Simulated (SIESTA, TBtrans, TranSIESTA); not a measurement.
# Transport through 3 layers of NaF(001) between Mo(100) leads (relaxed at zero bias, lead layers held), part 2 of 2

Which level of theory is enough for the transmission of 3 layers of NaF(001) between Mo(100) leads (relaxed at zero bias, lead layers held)? The current runs along the third cell vector; the first and last atoms are layers of the leads.

SIESTA 5.4.2, TranSIESTA 5.4.2 and TBtrans 5.4.2; PBE, numerical atomic orbitals (DZP), PseudoDojo norm-conserving files converted to PSML; other levels are named step by step (the session's first sound run).

So far, conductance (G₀): step 6 (T(E) at 0 V) 6.5e-4. Also open channels of the lead: step 6 1.68.

## Step 8: T(E) at 0 V (run 2)

This step: PBE, numerical atomic orbitals (SZP), PseudoDojo norm-conserving files converted to PSML; Hamiltonian of the periodic cell between leads' self-energies (TBtrans 5.4.2).

TBT.fdf reads:

```
TS.Voltage 0 eV
TBT.HS DEV.TSHS
%block TBT.k
  16 0 0 0.0
  0 16 0 0.0
  0 0 1 0.0
%endblock TBT.k
%block TBT.Contour.line
  from -0.62 eV to 0.62 eV
  delta 0.04 eV
  method mid-rule
%endblock TBT.Contour.line
TBT.T.Bulk true
TBT.DOS.Gf true
TBT.T.Eig 0
TBT.Elecs.Eta 0.0001 eV
%include DEV.fdf
```

Run with:

```bash
OMP_NUM_THREADS=1 mpirun -n 4 tbtrans TBT.fdf > szp.tbt0.out
```

The job ended after 17 s (4 MPI ranks of Arm Neoverse V2, shared host; peak memory 0.2 GiB).

One spin. Transmission against energy, zero at the Fermi level:

energy (eV), transmission and a bar:
```
   -0.600     0.0009 #
   -0.560     0.0009 #
   -0.480     0.0108 ##########
   -0.440     0.0003 
   -0.360     0.0003 
   -0.320     0.0008 #
   -0.240     0.0006 
   -0.200     0.0002 
   -0.160     0.0004 
   -0.080     0.0007 
   -0.040     0.0007 
    0.000     0.0008 #
    0.040     0.0009 #
    0.080     0.0010 #
    0.160     0.0013 #
    0.200     0.0016 #
    0.240     0.0019 ##
    0.320     0.0032 ###
    0.360     0.0042 ####
    0.440     0.0091 ########
    0.480     0.0143 #############
    0.560     0.0313 ############################
    0.600     0.0332 ##############################
```

The conductance is 8.0e-4 G0, 23 % over that of the case periodic cell. The thermopower is negative, since T(E) rises through the Fermi level. The layers next to the electrodes carry up to 3.2 times the density of states of their neighbours, as a mean over the energy window, which a clean join to the bulk electrodes would not give, so these densities of states aren't the junction's own. In two junctions of this kind that were run again with their own Hamiltonian in the electrode layers, the excess vanished and the conductance moved by 4 and 5 % (one of them with a smaller broadening too); single k-points can move more. By hand: Mott's formula S = −(π²k²T/3e) d ln T/dE has the factor 7.33 µV/K × eV at 300 K; T(−0.05 eV) = 7.06e-4 and T(+0.05 eV) = 8.90e-4 give a slope of 2.32 per eV and S ≈ -17.0 µV/K, against -21.7 from the full integral. Per area that is a resistance of 1.61 Ω µm².

## Step 9: Self-consistent junction, 0 V, case functional LDA, periodic cell

This step: LDA, numerical atomic orbitals (DZP), PseudoDojo norm-conserving files converted to PSML; periodic run of the junction (SIESTA 5.4.2).

Changed here: functional LDA, periodic cell. The functional moves the levels of the channel against the Fermi level. The electrode was run again at this level first.

DEV.fdf reads:

```
SystemLabel DEV
NumberOfAtoms 19
NumberOfSpecies 3
%block ChemicalSpeciesLabel
  1 42 Mo
  2 9 F
  3 11 Na
%endblock ChemicalSpeciesLabel
LatticeConstant 1.0 Ang
%block LatticeVectors
  3.160000 0.000000 0.000000
  0.000000 3.160000 0.000000
  0.000000 0.000000 28.660000
%endblock LatticeVectors
AtomicCoordinatesFormat Ang
%block AtomicCoordinatesAndAtomicSpecies
  0.000000 0.000000 0.790000 1
  1.580000 1.580000 2.370000 1
  0.000000 0.000000 3.950000 1
  1.580000 1.580000 5.530000 1
  -0.000000 0.000000 7.175499 1
  1.580000 1.580000 8.604438 1
  1.580000 1.580000 11.062631 2
  0.000000 -0.000000 10.988524 3
  0.000000 0.000000 13.537515 2
  1.580000 1.580000 13.529637 3
  1.580000 1.580000 16.018139 2
  0.000000 0.000000 16.039411 3
  1.580000 1.580000 18.474200 1
  -0.000000 -0.000000 19.901539 1
  1.580000 1.580000 21.551291 1
  0.000000 0.000000 23.130000 1
  1.580000 1.580000 24.710000 1
  0.000000 0.000000 26.290000 1
  1.580000 1.580000 27.870000 1
%endblock AtomicCoordinatesAndAtomicSpecies
XC.Functional LDA
XC.Authors PW92
PAO.BasisSize DZP
PAO.EnergyShift 0.01 Ry
PAO.SplitNorm 0.15
Mesh.Cutoff 300 Ry
ElectronicTemperature 300 K
Spin non-polarized
MaxSCFIterations 200
SCF.MustConverge true
SCF.DM.Tolerance 0.0001
SCF.H.Tolerance 0.001 eV
SCF.Mixer.Method Pulay
SCF.Mixer.Weight 0.05
SCF.Mixer.History 10
WriteMullikenPop 1
%block kgrid.MonkhorstPack
  8 0 0 0.0
  0 8 0 0.0
  0 0 2 0.0
%endblock kgrid.MonkhorstPack
%block TS.Elecs
  Left
  Right
%endblock TS.Elecs
%block TS.Elec.Left
  HS ELEC.TSHS
  DM-init bulk
  chemical-potential Left
  semi-inf-direction -A3
  electrode-position 1
  bulk true
  Eta 0.0001 eV
  Out-of-core true
  tbt.Out-of-core false
%endblock TS.Elec.Left
%block TS.Elec.Right
  HS ELEC.TSHS
  DM-init bulk
  chemical-potential Right
  semi-inf-direction +A3
  electrode-position end -1
  bulk true
  Eta 0.0001 eV
  Out-of-core true
  tbt.Out-of-core false
%endblock TS.Elec.Right
%block TS.ChemPots
  Left
  Right
%endblock TS.ChemPots
%block TS.ChemPot.Left
  mu V/2
  contour.eq
    begin
      C-Left
      T-Left
    end
%endblock TS.ChemPot.Left
%block TS.Contour.C-Left
  part circle
  from -80.0 eV + V/2 to -10 kT + V/2
  points 40
  method g-legendre
%endblock TS.Contour.C-Left
%block TS.Contour.T-Left
  part tail
  from prev to inf
  points 10
  method g-fermi
%endblock TS.Contour.T-Left
%block TS.ChemPot.Right
  mu -V/2
  contour.eq
    begin
      C-Right
      T-Right
    end
%endblock TS.ChemPot.Right
%block TS.Contour.C-Right
  part circle
  from -80.0 eV - V/2 to -10 kT - V/2
  points 40
  method g-legendre
%endblock TS.Contour.C-Right
%block TS.Contour.T-Right
  part tail
  from prev to inf
  points 10
  method g-fermi
%endblock TS.Contour.T-Right
TS.Elecs.Neglect.Principal true
TS.Contours.Eq.Pole 2.5 eV
%block TS.Contours.nEq
  neq
%endblock TS.Contours.nEq
%block TS.Contour.nEq.neq
  part line
  from -|V|/2 - 5 kT to |V|/2 + 5 kT
  delta 0.02 eV
  method mid-rule
%endblock TS.Contour.nEq.neq
Diag.ParallelOverK true
SaveElectrostaticPotential true
DM.UseSaveDM true
SolutionMethod diagon
TS.HS.Save true
```

Run with:

```bash
OMP_NUM_THREADS=1 mpirun -n 4 siesta DEV.fdf > lda.scf0.out
```

Elapsed: 85 s, on 4 MPI ranks; peak memory 1.1 GiB.

Counted from each run's Fermi level, the end layer's on-site energies lie 0.038 eV from those of the bulk electrode, a small step on average. The largest force on an atom between the electrode layers is 0.39 eV/Å.

## Step 10: T(E) at 0 V (run 3)

This step: LDA, numerical atomic orbitals (DZP), PseudoDojo norm-conserving files converted to PSML; Hamiltonian of the periodic cell between leads' self-energies (TBtrans 5.4.2).

TBT.fdf is that of step 8.

Run with:

```bash
OMP_NUM_THREADS=1 mpirun -n 4 tbtrans TBT.fdf > lda.tbt0.out
```

It took 45 s on 4 MPI ranks; peak memory 0.22 GiB.

One spin. Transmission against energy, zero at the Fermi level:

energy (eV), transmission and a bar:
```
   -0.600     0.0006 
   -0.560     0.0001 
   -0.520     0.0002 
   -0.480     0.0249 #################
   -0.440     0.0001 
   -0.400     0.0001 
   -0.360     0.0001 
   -0.320     0.0002 
   -0.280     0.0007 
   -0.240     0.0004 
   -0.200     0.0003 
   -0.160     0.0010 #
   -0.120     0.0014 #
   -0.080     0.0017 #
   -0.040     0.0018 #
    0.000     0.0021 #
    0.040     0.0026 ##
    0.080     0.0030 ##
    0.120     0.0038 ##
    0.160     0.0052 ###
    0.200     0.0069 #####
    0.240     0.0101 #######
    0.280     0.0155 ##########
    0.320     0.0257 #################
    0.360     0.0310 #####################
    0.400     0.0383 ##########################
    0.440     0.0373 #########################
    0.480     0.0369 #########################
    0.520     0.0376 #########################
    0.560     0.0403 ###########################
    0.600     0.0448 ##############################
```

The conductance is 0.00224 G0, 3.5 times that of the case periodic cell. The thermopower is negative, since T(E) rises through the Fermi level. By hand: Mott's formula S = −(π²k²T/3e) d ln T/dE has the factor 7.33 µV/K × eV at 300 K; T(−0.05 eV) = 0.001794 and T(+0.05 eV) = 0.002742 give a slope of 4.24 per eV and S ≈ -31.1 µV/K, against -33.0 from the full integral. Per area that is a resistance of 0.576 Ω µm².

## Step 11: The junction at zero bias

This step: PBE, numerical atomic orbitals (DZP), PseudoDojo norm-conserving files converted to PSML; periodic run of the junction (SIESTA 5.4.2).

 The transverse mesh named in this case acts in the transmission step alone.

Changes to DEV.fdf since step 9:

```diff
@@ -36,4 +36,4 @@
 %endblock AtomicCoordinatesAndAtomicSpecies
-XC.Functional LDA
-XC.Authors PW92
+XC.Functional GGA
+XC.Authors PBE
 PAO.BasisSize DZP
```

Run with:

```bash
OMP_NUM_THREADS=1 mpirun -n 4 siesta DEV.fdf > dense.scf0.out
```

It took 92 s on 4 MPI ranks; peak memory 1.2 GiB.

Counted from each run's Fermi level, the end layer's on-site energies lie 0.040 eV from those of the bulk electrode, a small step on average.

## Step 12: T(E) at 0 V (run 4)

This step: PBE, numerical atomic orbitals (DZP), PseudoDojo norm-conserving files converted to PSML; Hamiltonian of the periodic cell between leads' self-energies (TBtrans 5.4.2).

Changes to TBT.fdf since step 10:

```diff
@@ -3,4 +3,4 @@
 %block TBT.k
-  16 0 0 0.0
-  0 16 0 0.0
+  32 0 0 0.0
+  0 32 0 0.0
   0 0 1 0.0
```

Run with:

```bash
OMP_NUM_THREADS=1 mpirun -n 4 tbtrans TBT.fdf > dense.tbt0.out
```

Wall time 2.9 min (4 MPI ranks); peak memory 0.22 GiB.

One spin. Table of transmission by energy, zero at the Fermi level:

```csv
energy (eV),transmission
-0.600,1.2e-4
-0.560,0.00179
-0.520,0.00561
-0.480,0.00656
-0.440,1.7e-4
-0.400,8.1e-5
-0.360,8.5e-5
-0.320,1.3e-4
-0.280,3.9e-4
-0.240,1.5e-4
-0.200,2.8e-4
-0.160,4.4e-4
-0.120,4.7e-4
-0.080,4.0e-4
-0.040,4.5e-4
0.000,5.6e-4
0.040,5.3e-4
0.080,7.3e-4
0.120,0.00111
0.160,0.00109
0.200,0.00128
0.240,0.00151
0.280,0.00175
0.320,0.00253
0.360,0.00322
0.400,0.00402
0.440,0.00583
0.480,0.00892
0.520,0.0170
0.560,0.0208
0.600,0.0252
```

The conductance is 5.4e-4 G0, 17 % under that of the case periodic cell. Per area that is a resistance of 2.39 Ω µm².

## Step 13: Levels compared

This step: transmission of one junction over levels of basis, functional and code, with cost (SIESTA post-processed).

The levels are set side by side. They share one geometry, unless a row names other leads, so they differ by the settings that each row names.

Times from shared hosts; unsound rungs are left out. Ladder, by row:

```
                                 level  program  T at E_F, sum over listed spins  conductance (G0)  r.m.s. of T(E) from the first row  core-minutes, all zero-bias steps
                         periodic cell  TBtrans                          6.45e-4           6.48e-4                                  0                               9.91
              basis SZP, periodic cell  TBtrans                          7.88e-4           7.99e-4                           0.003294                               4.91
         functional LDA, periodic cell  TBtrans                         0.002137          0.002237                            0.01369                               9.73
periodic cell, transverse k mesh 32×32  TBtrans                          5.60e-4           5.39e-4                            0.00278                              18.44
```

1e-10 stands for smaller values and for energies where a level's lead has no channel. Transmission against energy, zero at the Fermi level:

| energy (eV) | periodic cell | basis SZP, periodic cell | functional LDA, periodic cell | periodic cell, transverse k mesh … |
| --- | --- | --- | --- | --- |
| -0.600 | 1.7e-4 | 9.0e-4 | 6.4e-4 | 1.2e-4 |
| -0.560 | 1.9e-4 | 9.3e-4 | 9.4e-5 | 0.00179 |
| -0.520 | 1.0e-4 | 4.3e-4 | 1.7e-4 | 0.00561 |
| -0.480 | 0.0196 | 0.0108 | 0.0249 | 0.00656 |
| -0.440 | 1.1e-4 | 3.3e-4 | 1.5e-4 | 1.7e-4 |
| -0.400 | 6.3e-5 | 3.3e-4 | 9.6e-5 | 8.1e-5 |
| -0.360 | 6.5e-5 | 3.5e-4 | 1.1e-4 | 8.5e-5 |
| -0.320 | 1.3e-4 | 8.3e-4 | 2.2e-4 | 1.3e-4 |
| -0.280 | 5.0e-4 | 0.00129 | 6.8e-4 | 3.9e-4 |
| -0.200 | 8.1e-5 | 1.9e-4 | 2.8e-4 | 2.8e-4 |
| -0.160 | 2.9e-4 | 3.8e-4 | 9.9e-4 | 4.4e-4 |
| -0.120 | 4.3e-4 | 5.3e-4 | 0.00141 | 4.7e-4 |
| -0.080 | 5.1e-4 | 6.5e-4 | 0.00165 | 4.0e-4 |
| -0.040 | 5.6e-4 | 7.2e-4 | 0.00184 | 4.5e-4 |
| 0.000 | 6.5e-4 | 7.9e-4 | 0.00214 | 5.6e-4 |
| 0.040 | 7.6e-4 | 8.6e-4 | 0.00264 | 5.3e-4 |
| 0.080 | 7.6e-4 | 9.8e-4 | 0.00305 | 7.3e-4 |
| 0.120 | 8.4e-4 | 0.00137 | 0.00379 | 0.00111 |
| 0.160 | 9.8e-4 | 0.00128 | 0.00523 | 0.00109 |
| 0.200 | 0.00116 | 0.00160 | 0.00692 | 0.00128 |
| 0.280 | 0.00179 | 0.00243 | 0.0155 | 0.00175 |
| 0.320 | 0.00286 | 0.00316 | 0.0257 | 0.00253 |
| 0.360 | 0.00319 | 0.00416 | 0.0310 | 0.00322 |
| 0.400 | 0.00367 | 0.00530 | 0.0383 | 0.00402 |
| 0.440 | 0.00615 | 0.00911 | 0.0373 | 0.00583 |
| 0.520 | 0.0133 | 0.0230 | 0.0376 | 0.0170 |
| 0.560 | 0.0209 | 0.0313 | 0.0403 | 0.0208 |
| 0.600 | 0.0300 | 0.0332 | 0.0448 | 0.0252 |

## Step 14: Outcome

```json
{
  "conductance, periodic cell": "6.5e-4 G₀",
  "conductance, basis SZP, periodic cell": "8.0e-4 G₀",
  "conductance, functional LDA, periodic cell": "0.00224 G₀",
  "conductance, periodic cell, transverse k mesh 32×32": "5.4e-4 G₀",
  "largest force component left on a free atom in the relaxation shown, at its settings": "0.0761 eV/Å"
}
```

**Reading.** The conductance is 6.5e-4 G0 by periodic cell and spans 5.4e-4 (periodic cell, transverse k mesh 32×32) to 0.00224 G0 (functional LDA, periodic cell) over the 4 levels of the ladder counted here; side tests aren't counted. So the choice decides the result. In the case periodic cell the junction passes 0.038 % of what the lead's channels allow, which is tunnelling. Among rungs that give a conductance the cost spans 4.9 to 18 core-minutes on shared hosts, where costs within about 30 % count as alike and the number of cycles enters too; no other level comes within 10 % of the conductance by periodic cell. In the case periodic cell, transverse k mesh 32×32 T(E) doesn't run one way near the Fermi level; it lies from 4.0e-4 to 7.3e-4 within 0.08 eV. T(E) is not on one transverse mesh throughout (16×16 and 32×32), so differences between cases hold the meshes' errors too. The join to the bulk electrodes is poor in 1 of the transmission runs shown, as the density of states beside them shows, so differences of a few per cent between cases aren't significant. The barrier is strained to the lead's lattice, with one termination and registry; semilocal functionals give it too small a gap. Of the session's 16 records, 4 are not shown: repeated electrode runs and relaxations, cycles of the same form as earlier ones, some side tests of settings, or summaries that rest on unsound runs.

[Logs are printed without paths, hosts, clocks, repeated set-up lines and the standing remarks that a program may print on its own settings, such as how far it seeks lower states.]

[Hosts, paths, dates, database ids (printed as entryN), source tags and the programs' standing remarks are cut or masked in the printed files.]
